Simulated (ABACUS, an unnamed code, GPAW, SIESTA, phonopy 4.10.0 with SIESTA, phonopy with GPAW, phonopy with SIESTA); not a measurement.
# Li3Os (Pm-3m): zone-centre modes from displaced atoms, part 2 of 2

Wanted: relaxed cell and Γ modes of Li3Os (Pm-3m), from more than one program.

GPAW 26.7.0; DFT LDA, scalar-relativistic, plane waves, GPAW PAW setups (first level; the others are named where they enter).

So far. Step 2 (A probe with smearing): No gap opens on this mesh, so smearing is kept; the start stands at -12 GPa. Step 6 (Force constants by phonopy, GPAW LDA (own cell)): The lowest optical mode at Γ lies at 286 cm⁻¹.

The structure was built from a prototype and need not be the compound's stable phase.

### Step 7. Displaced cells, SIESTA LDA DZP

Strictly confined atomic orbitals (DZP) keep the basis small; forces then carry an error of the basis and a ripple from the real-space grid.

This step: DFT LDA, numerical atomic orbitals (DZP), PseudoDojo norm-conserving pseudopotentials converted to PSML (SIESTA 5.4.2).

Contents of forces.py:

```python
import os
import numpy as np
from ase.io import read, write
from ase.units import Rydberg
from ase.calculators.siesta import Siesta
from ase.calculators.siesta.parameters import Species
from glob import glob

def calculator(label):
    return Siesta(label='siesta', directory=label, command='mpirun -n 2 siesta < PREFIX.fdf > PREFIX.out', xc='PW92', basis_set='DZP',
                  energy_shift=0.01 * Rydberg, mesh_cutoff=800 * Rydberg, spin='non-polarized', pseudo_path=os.path.abspath('pseudo'), symlink_pseudos=True,
                  species=[Species(symbol=e, basis_set='DZP', pseudopotential=e + '.psml') for e in ['Os', 'Li']],
                  fdf_arguments={'kgrid.MonkhorstPack': ['12 0 0 0.0', '0 12 0 0.0', '0 0 12 0.0'], 'SCF.DM.Tolerance': 1e-6, 'MaxSCFIterations': 200, 'SCF.MustConverge': True,
                                 'ElectronicTemperature': '0.1 eV', 'SCF.Mixer.Weight': 0.2, 'SCF.Mixer.History': 8, 'Diag.ParallelOverK': True, 'PAO.Polarization.NonPerturbative': True,
                                 'Grid.CellSampling': ['0.5 0.5 0.0', '0.5 0.0 0.5', '0.0 0.5 0.5']})

forces = []
for name in sorted(glob('POSCAR-*')):
    atoms = read(name, format='vasp')
    atoms.calc = calculator(name.replace('POSCAR', 'disp'))
    forces.append(atoms.get_forces())
    print(name, 'energy', round(atoms.get_potential_energy(), 6), 'eV  largest force', round(float(abs(forces[-1]).max()), 5), 'eV/A', flush=True)
np.save('forces.npy', np.array(forces))
```

Contents of POSCAR:

```
Os Li
 1.0000000000000000
     3.6556641000000010    0.0000000000000000    0.0000000000000000
     0.0000000000000000    3.6556641000000010    0.0000000000000000
     0.0000000000000000    0.0000000000000000    3.6556641000000010
 Os  Li 
   1   3
Direct
  0.0000000000000000  0.0000000000000000  0.0000000000000000
  0.0000000000000000  0.5000000000000000  0.5000000000000000
  0.5000000000000000  0.0000000000000000  0.5000000000000000
  0.5000000000000000  0.5000000000000000  0.0000000000000000
```

Contents of displace.py:

```python
import phonopy
from phonopy.interface.calculator import read_crystal_structure, write_supercells_with_displacements

cell, info = read_crystal_structure('POSCAR', interface_mode='vasp')
ph = phonopy.Phonopy(cell, supercell_matrix=[1, 1, 1], primitive_matrix='P')
ph.generate_displacements(distance=0.03)
write_supercells_with_displacements('vasp', ph.supercell, ph.supercells_with_displacements)
ph.save('phonopy_disp.yaml')
print(len(ph.supercells_with_displacements), 'displaced supercells of', len(ph.supercell), 'atoms')
```

The run is started by

```
python displace.py
python forces.py
```

The log of the run:

```text
POSCAR-001 energy -3332.885077 eV  largest force 0.2347 eV/A
POSCAR-002 energy -3332.886661 eV  largest force 0.11153 eV/A
```

Numbers from this step:

| Property | Result |
| --- | --- |
| net force left over, by displaced cell | 1.20e-4, 1.10e-4 eV/Å |

The largest force components lie between 0.11 and 0.23 eV/Å.

### Step 8. Force constants by phonopy, SIESTA LDA DZP

Contents of phonons.py:

```python
import numpy as np
import phonopy

ph = phonopy.load('phonopy_disp.yaml', produce_fc=False, is_nac=False)
f = np.load('forces.npy')
ph.forces = f - f.mean(axis=1, keepdims=True)
ph.produce_force_constants()
ph.symmetrize_force_constants()
ph.run_qpoints([[0, 0, 0]])
print('THz', np.round(ph.qpoints.frequencies[0], 3))
ph.set_irreps([0, 0, 0], degeneracy_tolerance=0.05)
ph.show_irreps()
```

The run is started by

```
python phonons.py
```

The log of the run:

```text
THz [-0.     0.     0.     8.583  8.583  8.583 13.191 13.191 13.191 15.999
 15.999 15.999]

-------------------------------
  Irreducible representations
-------------------------------
q-point: [0. 0. 0.]
Point group: m-3m
Point group at q-point: m-3m

Original rotation matrices:

     1         2         3         4         5         6
 --------  --------  --------  --------  --------  --------
  1  0  0  -1  0  0   0 -1  0   0  1  0  -1  0  0   1  0  0
  0  1  0   0 -1  0   1  0  0  -1  0  0   0 -1  0   0  1  0
  0  0  1   0  0 -1   0  0  1   0  0 -1   0  0  1   0  0 -1

     7         8         9        10        11        12
 --------  --------  --------  --------  --------  --------
  0  1  0   0 -1  0   1  0  0  -1  0  0   0 -1  0   0  1  0
 -1  0  0   1  0  0   0 -1  0   0  1  0  -1  0  0   1  0  0
  0  0  1   0  0 -1   0  0 -1   0  0  1   0  0 -1   0  0  1

    13        14        15        16        17        18
 --------  --------  --------  --------  --------  --------
 -1  0  0   1  0  0   0  1  0   0 -1  0   0  0  1   0  0 -1
  0  1  0   0 -1  0   1  0  0  -1  0  0   1  0  0  -1  0  0
  0  0 -1   0  0  1   0  0 -1   0  0  1   0  1  0   0 -1  0

    19        20        21        22        23        24
 --------  --------  --------  --------  --------  --------
  0  0  1   0  0 -1   0  0  1   0  0 -1   0  0  1   0  0 -1
  0 -1  0   0  1  0  -1  0  0   1  0  0   0  1  0   0 -1  0
  1  0  0  -1  0  0   0 -1  0   0  1  0  -1  0  0   1  0  0

    25        26        27        28        29        30
 --------  --------  --------  --------  --------  --------
  0  0 -1   0  0  1   0  0 -1   0  0  1   0  0 -1   0  0  1
  1  0  0  -1  0  0   0 -1  0   0  1  0  -1  0  0   1  0  0
  0 -1  0   0  1  0  -1  0  0   1  0  0   0  1  0   0 -1  0

    31        32        33        34        35        36
 --------  --------  --------  --------  --------  --------
  0  0 -1   0  0  1   0  1  0   0 -1  0   1  0  0  -1  0  0
[...]
37        38        39        40        41        42
 --------  --------  --------  --------  --------  --------
[...]
43        44        45        46        47        48
 --------  --------  --------  --------  --------  --------
[...]
Transformation matrix:

 1.000  0.000  0.000
 0.000  1.000  0.000
 0.000  0.000  1.000

Rotation matrices after transformation matrix:

     E         i        C4        S4       C4^2       sgh
 --------  --------  --------  --------  --------  --------
[...]
C4        S4       C4^2       sgh       C2        sgd
 --------  --------  --------  --------  --------  --------
[...]
C4^2       sgh       C2        sgd       C3        S6
 --------  --------  --------  --------  --------  --------
[...]
C2        sgd       C3        S6        C4        S4
 --------  --------  --------  --------  --------  --------
[...]
C3        S6        C2        sgd       C3        S6
 --------  --------  --------  --------  --------  --------
[...]
C4        S4        C3        S6        C4        S4
 --------  --------  --------  --------  --------  --------
[...]
0  1  0   0 -1  0   0  0  1   0  0 -1   0  0  1   0  0 -1
  1  0  0  -1  0  0   1  0  0  -1  0  0   0 -1  0   0  1  0

    C3        S6        C2        sgd       C3        S6
 --------  --------  --------  --------  --------  --------
  0 -1  0   0  1  0  -1  0  0   1  0  0   0 -1  0   0  1  0
  0  0  1   0  0 -1   0  0  1   0  0 -1   0  0 -1   0  0  1
 -1  0  0   1  0  0   0  1  0   0 -1  0   1  0  0  -1  0  0

    C2        sgd       C3        S6        C4        S4
 --------  --------  --------  --------  --------  --------
 -1  0  0   1  0  0   0  1  0   0 -1  0   1  0  0  -1  0  0
  0  0 -1   0  0  1   0  0 -1   0  0  1   0  0 -1   0  0  1
  0 -1  0   0  1  0  -1  0  0   1  0  0   0  1  0   0 -1  0

Character table:

  1 (  -0.000): T1u
    ( 3,   0.0) ( 3, 180.0) ( 1,   0.0) ( 1, 180.0) ( 1, 180.0) ( 1,   0.0)
    ( 1,   0.0) ( 1, 180.0) ( 1, 180.0) ( 1,   0.0) ( 1, 180.0) ( 1,   0.0)
    ( 1, 180.0) ( 1,   0.0) ( 1, 180.0) ( 1,   0.0) ( 0,   0.0) ( 0,   0.0)
    ( 1, 180.0) ( 1,   0.0) ( 0,   0.0) ( 0,   0.0) ( 1,   0.0) ( 1, 180.0)
    ( 0,   0.0) ( 0,   0.0) ( 1, 180.0) ( 1,   0.0) ( 0,   0.0) ( 0,   0.0)
    ( 1,   0.0) ( 1, 180.0) ( 0,   0.0) ( 0,   0.0) ( 1,   0.0) ( 1, 180.0)
    ( 0,   0.0) ( 0,   0.0) ( 1, 180.0) ( 1,   0.0) ( 0,   0.0) ( 0,   0.0)
    ( 1, 180.0) ( 1,   0.0) ( 0,   0.0) ( 0,   0.0) ( 1,   0.0) ( 1, 180.0)

  4 (   8.583): T1u
    ( 3,   0.0) ( 3, 180.0) ( 1,   0.0) ( 1, 180.0) ( 1, 180.0) ( 1,   0.0)
    ( 1,   0.0) ( 1, 180.0) ( 1, 180.0) ( 1,   0.0) ( 1, 180.0) ( 1,   0.0)
    ( 1, 180.0) ( 1,   0.0) ( 1, 180.0) ( 1,   0.0) ( 0,   0.0) ( 0,   0.0)
    ( 1, 180.0) ( 1,   0.0) ( 0,   0.0) ( 0,   0.0) ( 1,   0.0) ( 1, 180.0)
    ( 0,   0.0) ( 0,   0.0) ( 1, 180.0) ( 1,   0.0) ( 0,   0.0) ( 0,   0.0)
    ( 1,   0.0) ( 1, 180.0) ( 0,   0.0) ( 0,   0.0) ( 1,   0.0) ( 1, 180.0)
    ( 0,   0.0) ( 0,   0.0) ( 1, 180.0) ( 1,   0.0) ( 0,   0.0) ( 0,   0.0)
    ( 1, 180.0) ( 1,   0.0) ( 0,   0.0) ( 0,   0.0) ( 1,   0.0) ( 1, 180.0)

  7 (  13.191): T2u
[...]
10 (  15.999): T1u
    ( 3,   0.0) ( 3, 180.0) ( 1,   0.0) ( 1, 180.0) ( 1, 180.0) ( 1,   0.0)
    ( 1,   0.0) ( 1, 180.0) ( 1, 180.0) ( 1,   0.0) ( 1, 180.0) ( 1,   0.0)
    ( 1, 180.0) ( 1,   0.0) ( 1, 180.0) ( 1,   0.0) ( 0,   0.0) ( 0,   0.0)
    ( 1, 180.0) ( 1,   0.0) ( 0,   0.0) ( 0,   0.0) ( 1,   0.0) ( 1, 180.0)
    ( 0,   0.0) ( 0,   0.0) ( 1, 180.0) ( 1,   0.0) ( 0,   0.0) ( 0,   0.0)
    ( 1,   0.0) ( 1, 180.0) ( 0,   0.0) ( 0,   0.0) ( 1,   0.0) ( 1, 180.0)
    ( 0,   0.0) ( 0,   0.0) ( 1, 180.0) ( 1,   0.0) ( 0,   0.0) ( 0,   0.0)
    ( 1, 180.0) ( 1,   0.0) ( 0,   0.0) ( 0,   0.0) ( 1,   0.0) ( 1, 180.0)
```

Worked out from the results:

- highest optical zone-centre mode (no LO-TO term): 533.7 cm⁻¹

No LO-TO term; unit eigenvectors of the mass-weighted matrix. Modes at Γ, with each element's share of the kinetic energy:

```
mode  frequency (cm⁻¹)  symmetry  Os %  Li %
   1               0.0       T1u    90    10
   2               0.0       T1u    90    10
   3               0.0       T1u    90    10
   4             286.3       T1u     8    92
   5             286.3       T1u     8    92
   6             286.3       T1u     8    92
   7             440.0       T2u     0   100
   8             440.0       T2u     0   100
   9             440.0       T2u     0   100
  10             533.7       T1u     2    98
  11             533.7       T1u     2    98
  12             533.7       T1u     2    98
```

The highest optical mode goes from 522 cm⁻¹ in the first level to 534 cm⁻¹ in the same cell.

### Step 9. The two compared: GPAW LDA 650 (own cell) and SIESTA LDA DZP

Both runs label their modes, so like is set beside like.

Numbers from this step:

```
root-mean-square difference : 7 cm⁻¹
largest difference          : 11.75 cm⁻¹
```

Optical modes, paired by symmetry label. Frequencies side by side, by row:

```
q (reciprocal lattice)  mode  GPAW LDA 650 (own cell) (cm⁻¹)  SIESTA LDA DZP (cm⁻¹)
                 0 0 0     4                           286.3                  286.3
                 0 0 0     5                           286.3                  286.3
                 0 0 0     6                           286.3                  286.3
                 0 0 0     7                             443                    440
                 0 0 0     8                             443                    440
                 0 0 0     9                             443                    440
                 0 0 0    10                           521.9                  533.7
                 0 0 0    11                           521.9                  533.7
                 0 0 0    12                           521.9                  533.7
```

The largest difference on the solved modes is 11.8 cm⁻¹, 2.3 % of the first level's highest frequency, on a mode that goes from 522 to 534 cm⁻¹.

### Step 10. The ladder

Results are set side by side.

Optical modes at the zone centre, no LO-TO term. Levels:

```
                  level  volume (Å³/atom)  highest (cm⁻¹)  median (cm⁻¹)  lowest optical (cm⁻¹)  imaginary modes
GPAW LDA 650 (own cell)             12.21           521.9            443                  286.3                0
         SIESTA LDA DZP             12.21           533.7            440                  286.3                0
```

The highest mode spans 521.9 to 533.7 cm⁻¹ over the rows.

### Step 11. Outcome

```json
{"space group after relaxation": "Pm-3m", "highest and lowest optical mode, GPAW LDA 650 (own cell)": "522 and 286 cm⁻¹", "highest and lowest optical mode, SIESTA LDA DZP": "534 and 286 cm⁻¹", "highest optical zone-centre mode (no LO-TO term) (first level)": "521.9 cm⁻¹"}
```

In words: With GPAW LDA the optical modes of Li3Os at the zone centre run from 286 to 522 cm⁻¹, so it is stable at Γ. In the first level's cell, SIESTA LDA DZP misses GPAW LDA 650 by 1.3 % of its highest frequency (root mean square). The levels ran on unlike k meshes (10×10×10 and 12×12×12), which enters the differences in a metal. No phonons were obtained from ABACUS LDA. No row of the table has an imaginary mode at the zone centre; other wavevectors were not solved. These are harmonic frequencies at zero temperature: anharmonic shifts and linewidths and thermal expansion are left out. Spin-orbit coupling is left out, which can matter for the heavy elements here. In a metal the frequencies hang on the k mesh and the smearing, most of all near Kohn anomalies. The runs are without spin polarisation, although the cell has an odd electron count or an open d or f shell, so a magnetic state was not tested. The unnamed code's run uses PAW files made for PBE under another functional. The structure is a hypothetical one, built on a prototype. The electrons are smeared by 0.1 eV in the forces, which acts like an electron temperature; in a metal or semimetal, modes can move by several per cent with it and with the k mesh.

[Host names and launcher messages were left out of these logs when they were recorded.]

[Logs are printed without paths, hosts, clocks, repeated set-up lines and the standing remarks that a program may print on its own settings, such as how far it seeks lower states.]

[Hosts, paths, dates, database ids (printed as entryN), source tags and the programs' standing remarks are cut or masked in the printed files.]
